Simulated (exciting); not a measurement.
## Electron–core-hole interaction in the Mg K spectrum of MgI2

How far do the exchange and direct terms reshape the Mg K edge of MgI2?

Main program and level: exciting sodium; X-ray absorption, core-level Bethe-Salpeter equation, exchange and statically screened direct term, Tamm-Dancoff, all-electron LAPW+lo PBE.

The database entry behind the starting cell has ideal inner coordinates that were not refined, so it need not match the best structure at ambient conditions.

## 1. Set-up

The structure is trigonal, space group P-3m1 (No. 164). Conventional cell: a = 4.140 Å, b = 4.140 Å, c = 6.880 Å, α = 90.00°, β = 90.00°, γ = 120.00°. I has 3 Mg at 2.94 Å nearest. Nearest to Mg lie 6 I at 2.94 Å. Farther neighbours and most contacts between anions are not listed.

Coordinates:

```xyz
3
Lattice="4.1400 0.0000 0.0000 -2.0700 3.5853 0.0000 0.0000 0.0000 6.8800" Properties=species:S:1:pos:R:3 pbc="T T T"
I     2.0700    1.1951    5.1600
I     0.0000    2.3902    1.7200
Mg    0.0000    0.0000    0.0000
```

Differences between curves are given as r.m.s. difference over r.m.s. height.

## 2. The self-consistent potential

The species files are the program's own, with muffin-tin radii set in the input.

Contents of input.xml:

```
<input>
  <title>MgI2</title>
  <structure speciespath="." autormt="false" epslat="1.0e-5">
    <crystal>
      <basevect>7.8234661545 0.0000000000 0.0000000000</basevect>
      <basevect>-3.9117330773 6.7753204355 0.0000000000</basevect>
      <basevect>0.0000000000 0.0000000000 13.0013157350</basevect>
    </crystal>
    <species speciesfile="I.xml" rmt="2.300">
      <atom coord="0.6666666667 0.3333333333 0.7500000000"/>
      <atom coord="0.3333333333 0.6666666667 0.2500000000"/>
    </species>
    <species speciesfile="Mg.xml" rmt="2.300">
      <atom coord="0.0000000000 0.0000000000 0.0000000000"/>
    </species>
  </structure>
  <groundstate do="fromscratch" xctype="GGA_PBE" ngridk="4 4 2" rgkmax="7" gmaxvr="14" nempty="8" swidth="0.001" maxscl="100" epsengy="1e-5"/>
</input>
```

Launch:

```console
$ OMP_NUM_THREADS=1 mpirun -n 2 exciting
```

Numbers of over 12 decimals in the logs are rounded to 6 here.

Output:

```text
EXCITING SODIUM started
********************************************************************************
* Ground-state run starting from atomic densities                              *
********************************************************************************
+ Starting initialization                                                      +
[... lattice and species ...]
 Spin treatment                             :    spin-unpolarised
 Number of Bravais lattice symmetries       :      24
[...]
+ Self-consistent loop stopped                                                 +
 STATE.OUT is written
********************************************************************************
* Groundstate module stopped                                                   *
********************************************************************************
 Total time spent (seconds)                 :        22.28
- CAUTION! Warnings have been written in file WARNING.OUT !                    -
| EXCITING SODIUM stopped                                                      =
[key lines of the parts left out:]
Total energy                               :    -14438.57881263
Fermi energy                               :         0.14713942
```

Run time: 24 s. Hardware: 2 MPI ranks of Arm Neoverse V2, shared host.

The warnings file holds hints only, no warning.

The mesh shows a gap of 3.50 eV. Core levels (Dirac, from the valence top):

```csv
atom,level,energy (eV)
Mg,1s1/2,-1255.0
```

## 3. A richer basis for the empty states

Each species file gets more local orbitals, built from u and its energy derivative at 0.15 Ha and u at 0.9 Ha.

input.xml is that of step 2.

Contents of SPECIES.xml, added lines:

```
<lo l="L">  <!-- L = 0, 1, 2 -->
  <wf matchingOrder="0" trialEnergy="0.1500" searchE="false"/>
  <wf matchingOrder="1" trialEnergy="0.1500" searchE="false"/>
  <wf matchingOrder="0" trialEnergy="0.9000" searchE="false"/>
</lo>
```

Launch:

```console
$ OMP_NUM_THREADS=1 mpirun -n 2 exciting
```

Output:

```text
EXCITING SODIUM started
********************************************************************************
* Ground-state run starting from atomic densities                              *
********************************************************************************
+ Starting initialization                                                      +
[... lattice and species ...]
 Spin treatment                             :    spin-unpolarised
 Number of Bravais lattice symmetries       :      24
[...]
+ Self-consistent loop stopped                                                 +
 STATE.OUT is written
********************************************************************************
* Groundstate module stopped                                                   *
********************************************************************************
 Total time spent (seconds)                 :        22.58
- CAUTION! Warnings have been written in file WARNING.OUT !                    -
| EXCITING SODIUM stopped                                                      =
[key lines of the parts left out:]
Total energy                               :    -14438.57941246
Fermi energy                               :         0.14752347
```

The job ended after 24 s (2 MPI ranks).

Against the first ground state the total energy moves by -5 meV an atom and the gap by 0.00 eV.

## 4. Screening, kernels and BSE for Mg atom 3

The absorber has 6 I at 2.94 Å (octahedral, site symmetry -3m).

Edit input.xml of step 3 so:

```diff
@@ -16,3 +16,20 @@
   </structure>
-  <groundstate do="fromscratch" xctype="GGA_PBE" ngridk="4 4 2" rgkmax="7" gmaxvr="14" nempty="8" swidth="0.001" maxscl="100" epsengy="1e-5"/>
+  <groundstate do="skip" xctype="GGA_PBE" ngridk="4 4 2" rgkmax="7" gmaxvr="14" nempty="8" swidth="0.001" maxscl="100" epsengy="1e-5"/>
+  <xs xstype="BSE" ngridk="4 4 2" ngridq="4 4 2" vkloff="0.097 0.273 0.493" rgkmax="7" nempty="39" gqmax="3" lmaxapwwf="5" lmaxemat="2" broad="0.01654" tevout="true">
+    <energywindow intv="45.811 47.428" points="440"/>
+    <screening screentype="full" nempty="65"/>
+    <BSE xas="true" xasspecies="2" xasatom="1" xasedge="K" bsetype="singlet" nstlxas="1 35"/>
+    <qpointset>
+      <qpoint>0 0 0</qpoint>
+    </qpointset>
+    <plan>
+      <doonly task="xsgeneigvec"/>
+      <doonly task="writepmatxs"/>
+      <doonly task="scrgeneigvec"/>
+      <doonly task="scrwritepmat"/>
+      <doonly task="screen"/>
+      <doonly task="scrcoulint"/>
+      <doonly task="exccoulint"/>
+    </plan>
+  </xs>
 </input>
```

Contents of input.xml for the last start (plan only):

```
  <plan>
    <doonly task="bse"/>
  </plan>
```

Launch:

```console
$ OMP_NUM_THREADS=1 mpirun -n 2 exciting
$ OMP_NUM_THREADS=2 exciting
```

Output:

```text
| EXCITING SODIUM started for task xsgeneigvec ( 301)                          =
One-shot GS runs for BSE calculations
One-shot GS runs for k+qmt/2 grids
Info(xsgeneigvec): Generating eigenvectors for Q-point      1
Info(xsgeneigvec): Generation of eigenvectors finished
| EXCITING SODIUM started for task writepmatxs ( 320)                          =
Info(writepmatxs): Momentum matrix elements finished
| EXCITING SODIUM started for task scrgeneigvec ( 401)                         =
One-shot GS runs for BSE calculations
One-shot GS runs for k+qmt/2 grids
[...]
Info(setup_bse_block): Setting up RR part of hamiltonian
Info(setup_bse_block): Singlet spin state
Info(bse): Diagonalizing RR Hamiltonian (TDA)
Info(bse): Invoking Lapack routine ZHEEVR
      2240 eigen solutions found in the interval:
         i1=       1 i2=    2240
Info(bse): Writing excition energies and oscillator strengths to text file.
Info(makespectrum_dist): Making spectrum using formula for coupling with time reversed AR basis.
Info(makespectrum_dist): Using formalism for vanishing momentum transfer.
Info(writederived): Writing quantities derived from the macroscopic dielectric function.
Info(bselauncher): Spectrum finished for iqmt=  1
Info(bselauncher): All done for BSE type singlet
```

Elapsed: 18 min, on 2 MPI ranks.

Wall time by task: xsgeneigvec 5.3 s, writepmatxs 6 s, scrgeneigvec 4.2 s, scrwritepmat 2.6 s, screen 2.3 min, scrcoulint 3.8 min, exccoulint 11 min, bse 8.9 s.

The Mg K spectrum of Mg atom 3 (energy from the Kohn–Sham onset, core level to the lowest empty state found on the meshes used, 1258.58 eV; the ground-state mesh sets it, and the shifted mesh has its lowest transition 0.03 eV above it; Im ε scaled to the maximum of the singlet run; cut below the end of the band set):

```
E (eV)  isotropic  ε ⊥ c  ε ∥ c
  -4.0       0.02   0.02   0.02
  -3.5       0.02   0.02   0.02
  -3.0       0.03   0.03   0.03
  -2.5       0.04   0.04   0.04
  -2.0       0.06   0.07   0.06
  -1.5       0.10   0.11   0.09
  -1.0       0.21   0.23   0.17
  -0.5       0.51   0.57   0.40
   0.0       0.94   0.88   1.05
   0.5       0.87   0.86   0.91
   1.0       0.48   0.49   0.46
   1.5       0.34   0.32   0.36
   2.0       0.26   0.26   0.25
   2.5       0.18   0.19   0.17
   3.0       0.14   0.13   0.14
   3.5       0.11   0.10   0.12
   4.0       0.10   0.11   0.10
   4.5       0.11   0.11   0.10
   5.0       0.12   0.11   0.13
   5.5       0.13   0.13   0.14
   6.0       0.15   0.14   0.17
   6.5       0.18   0.17   0.18
   7.0       0.18   0.19   0.16
   7.5       0.16   0.17   0.15
   8.0       0.14   0.13   0.16
   8.5       0.12   0.11   0.15
   9.0       0.12   0.12   0.13
   9.5       0.14   0.16   0.11
  10.0       0.14   0.16   0.12
  10.5       0.15   0.15   0.14
  11.0       0.13   0.13   0.14
  11.5       0.12   0.11   0.12
  12.0       0.11   0.11   0.10
  12.5       0.11   0.11   0.09
  13.0       0.10   0.11   0.08
  13.5       0.10   0.12   0.08
  14.0       0.10   0.12   0.08
  14.5       0.11   0.12   0.09
  15.0       0.11   0.11   0.10
  15.5       0.11   0.10   0.12
  16.0       0.12   0.11   0.16
  16.5       0.11   0.10   0.13
  17.0       0.10   0.09   0.11
```

Maxima (height): 0.2 eV (1.00) and 6.8 eV (0.18).

The Hamiltonian has 2240 rows. The lowest groups of eigenvalues and the brightest ones, on the scale above (the program counts from the shifted mesh's onset, 0.03 eV higher). Core spinors bring spin-forbidden partners, so dark means forbidden by spin or by symmetry, and the shifted mesh splits states that symmetry would keep together:

```csv
energy (eV),states within 10 meV,relative strength
-2.810,2,dark
-0.571,2,0.0024
-0.491,2,0.0066
-0.382,2,0.45
-0.339,2,0.32
-0.300,2,0.51
0.035,4,0.55
0.127,2,1.00
0.279,2,0.48
0.485,4,0.57
0.557,2,0.81
```

## 5. Independent particles

Edit input.xml of step 4 so:

```diff
@@ -20,3 +20,3 @@
     <screening screentype="full" nempty="65"/>
-    <BSE xas="true" xasspecies="2" xasatom="1" xasedge="K" bsetype="singlet" nstlxas="1 35"/>
+    <BSE xas="true" xasspecies="2" xasatom="1" xasedge="K" bsetype="IP" nstlxas="1 35"/>
     <qpointset>
@@ -25,9 +25,3 @@
     <plan>
-      <doonly task="xsgeneigvec"/>
-      <doonly task="writepmatxs"/>
-      <doonly task="scrgeneigvec"/>
-      <doonly task="scrwritepmat"/>
-      <doonly task="screen"/>
-      <doonly task="scrcoulint"/>
-      <doonly task="exccoulint"/>
+      <doonly task="bse"/>
     </plan>
```

Launch:

```console
$ OMP_NUM_THREADS=2 exciting
```

Output:

```text
| EXCITING SODIUM started for task bse ( 445)                                  =
Info(bselauncher): Init time:    0.740629
Info(bselauncher): Setting up and diagonalizing BSE Hamiltonian.
Info(bselauncher): Using momentum transfer vectors from list :   1 to  1
Info(bselauncher): Distributing qmt-points over   1 processes.
Info(bselauncher): BSE type: IP
Info(bselauncher): Momentum transfer list index: iqmt=  1
Info(bselauncher): Momentum transfer: vqmtl=   0.000   0.000   0.000
Info(bse): Inspecting occupations...
Info(setranges_modxs): Number of non-reduced k-points:       32
[...]
highest unoccupied state:  57
  Opening gap with a scissor of:      0.000/H      0.000/eV
Info(select_transitions): Number of participating transitions:    2240
Info(bse): Selecting transitions...
Info(bse):bsegap (eV):  1258.615801
Info(bse): IP requested, nothing much to do
Info(bse): Writing excition energies and oscillator strengths to text file.
Info(makespectrum_dist): Making spectrum using formula for coupling with time reversed AR basis.
Info(makespectrum_dist): Using formalism for vanishing momentum transfer.
Info(writederived): Writing quantities derived from the macroscopic dielectric function.
Info(bselauncher): Spectrum finished for iqmt=  1
Info(bselauncher): All done for BSE type IP
```

The job ended after 1.5 s (2 threads).

Maxima (height): 3.5 eV (0.49), 8.5 eV (0.21) and 11.5 eV (0.20). Against the singlet run the r.m.s. difference is 92 %. Moving the earlier curve by +3.2 eV leaves 43 %. The highest maximum lies at 3.5 eV (0.49), against 0.2 eV (1.00).

## 6. Exchange alone

Edit input.xml of step 5 so:

```diff
@@ -20,3 +20,3 @@
     <screening screentype="full" nempty="65"/>
-    <BSE xas="true" xasspecies="2" xasatom="1" xasedge="K" bsetype="IP" nstlxas="1 35"/>
+    <BSE xas="true" xasspecies="2" xasatom="1" xasedge="K" bsetype="RPA" nstlxas="1 35"/>
     <qpointset>
```

Launch:

```console
$ OMP_NUM_THREADS=2 exciting
```

Output:

```text
| EXCITING SODIUM started for task bse ( 445)                                  =
Info(bselauncher): Init time:    0.740098
Info(bselauncher): Setting up and diagonalizing BSE Hamiltonian.
Info(bselauncher): Using momentum transfer vectors from list :   1 to  1
Info(bselauncher): Distributing qmt-points over   1 processes.
Info(bselauncher): BSE type: RPA
Info(bselauncher): Momentum transfer list index: iqmt=  1
Info(bselauncher): Momentum transfer: vqmtl=   0.000   0.000   0.000
Info(bse): Inspecting occupations...
Info(setranges_modxs): Number of non-reduced k-points:       32
[...]
Info(setup_bse_block): Setting up RR part of hamiltonian
Info(setup_bse_block): Using RPA approximation
Info(bse): Diagonalizing RR Hamiltonian (TDA)
Info(bse): Invoking Lapack routine ZHEEVR
      2240 eigen solutions found in the interval:
         i1=       1 i2=    2240
Info(bse): Writing excition energies and oscillator strengths to text file.
Info(makespectrum_dist): Making spectrum using formula for coupling with time reversed AR basis.
Info(makespectrum_dist): Using formalism for vanishing momentum transfer.
Info(writederived): Writing quantities derived from the macroscopic dielectric function.
Info(bselauncher): Spectrum finished for iqmt=  1
Info(bselauncher): All done for BSE type RPA
```

Run time: 10 s. Hardware: 2 threads.

Maxima (height): 3.5 eV (0.49), 8.5 eV (0.21) and 11.5 eV (0.20). The spectrum is that of the independent-particle run within 1 %.

## 7. Direct term alone

Edit input.xml of step 6 so:

```diff
@@ -20,3 +20,3 @@
     <screening screentype="full" nempty="65"/>
-    <BSE xas="true" xasspecies="2" xasatom="1" xasedge="K" bsetype="RPA" nstlxas="1 35"/>
+    <BSE xas="true" xasspecies="2" xasatom="1" xasedge="K" bsetype="triplet" nstlxas="1 35"/>
     <qpointset>
```

Launch:

```console
$ OMP_NUM_THREADS=2 exciting
```

Output:

```text
| EXCITING SODIUM started for task bse ( 445)                                  =
Info(bselauncher): Init time:    0.739513
Info(bselauncher): Setting up and diagonalizing BSE Hamiltonian.
Info(bselauncher): Using momentum transfer vectors from list :   1 to  1
Info(bselauncher): Distributing qmt-points over   1 processes.
Info(bselauncher): BSE type: triplet
Info(bselauncher): Momentum transfer list index: iqmt=  1
Info(bselauncher): Momentum transfer: vqmtl=   0.000   0.000   0.000
Info(bse): Inspecting occupations...
[...]
Info(setup_bse_block): Setting up RR part of hamiltonian
Info(setup_bse_block): Triplet spin state
Info(bse): Diagonalizing RR Hamiltonian (TDA)
Info(bse): Invoking Lapack routine ZHEEVR
      2240 eigen solutions found in the interval:
         i1=       1 i2=    2240
Info(bse): Writing excition energies and oscillator strengths to text file.
Info(makespectrum_dist): Making spectrum using formula for coupling with time reversed AR basis.
Info(makespectrum_dist): Using formalism for vanishing momentum transfer.
Info(writederived): Writing quantities derived from the macroscopic dielectric function.
Info(bselauncher): Spectrum finished for iqmt=  1
Info(bselauncher): All done for BSE type triplet
```

It took 10 s on 2 threads.

Maxima (height): 0.2 eV (1.00) and 6.8 eV (0.18). The spectrum is that of the singlet run within 1 %.

## 8. Broadening

Changed against the first singlet run: half width (eV) from 0.45 to 1.35.

Edit input.xml of step 7 so:

```diff
@@ -17,6 +17,6 @@
   <groundstate do="skip" xctype="GGA_PBE" ngridk="4 4 2" rgkmax="7" gmaxvr="14" nempty="8" swidth="0.001" maxscl="100" epsengy="1e-5"/>
-  <xs xstype="BSE" ngridk="4 4 2" ngridq="4 4 2" vkloff="0.097 0.273 0.493" rgkmax="7" nempty="39" gqmax="3" lmaxapwwf="5" lmaxemat="2" broad="0.01654" tevout="true">
+  <xs xstype="BSE" ngridk="4 4 2" ngridq="4 4 2" vkloff="0.097 0.273 0.493" rgkmax="7" nempty="39" gqmax="3" lmaxapwwf="5" lmaxemat="2" broad="0.04961" tevout="true">
     <energywindow intv="45.811 47.428" points="440"/>
     <screening screentype="full" nempty="65"/>
-    <BSE xas="true" xasspecies="2" xasatom="1" xasedge="K" bsetype="triplet" nstlxas="1 35"/>
+    <BSE xas="true" xasspecies="2" xasatom="1" xasedge="K" bsetype="singlet" nstlxas="1 35"/>
     <qpointset>
```

Launch:

```console
$ OMP_NUM_THREADS=2 exciting
```

Output:

```text
| EXCITING SODIUM started for task bse ( 445)                                  =
Info(bselauncher): Init time:    0.740277
Info(bselauncher): Setting up and diagonalizing BSE Hamiltonian.
Info(bselauncher): Using momentum transfer vectors from list :   1 to  1
Info(bselauncher): Distributing qmt-points over   1 processes.
Info(bselauncher): BSE type: singlet
Info(bselauncher): Momentum transfer list index: iqmt=  1
Info(bselauncher): Momentum transfer: vqmtl=   0.000   0.000   0.000
Info(bse): Inspecting occupations...
[...]
Info(setup_bse_block): Setting up RR part of hamiltonian
Info(setup_bse_block): Singlet spin state
Info(bse): Diagonalizing RR Hamiltonian (TDA)
Info(bse): Invoking Lapack routine ZHEEVR
      2240 eigen solutions found in the interval:
         i1=       1 i2=    2240
Info(bse): Writing excition energies and oscillator strengths to text file.
Info(makespectrum_dist): Making spectrum using formula for coupling with time reversed AR basis.
Info(makespectrum_dist): Using formalism for vanishing momentum transfer.
Info(writederived): Writing quantities derived from the macroscopic dielectric function.
Info(bselauncher): Spectrum finished for iqmt=  1
Info(bselauncher): All done for BSE type singlet
```

Wall time 10 s (2 threads).

(Part 1 of 2 ends here.)

[Banner, clock and machine lines of the logs are left out without a mark of their own.]

[Logs are printed without paths, hosts, clocks, repeated set-up lines and the standing remarks that a program may print on its own settings, such as how far it seeks lower states.]

[Hosts, paths, dates, database ids (printed as entryN), source tags and the programs' standing remarks are cut or masked in the printed files.]
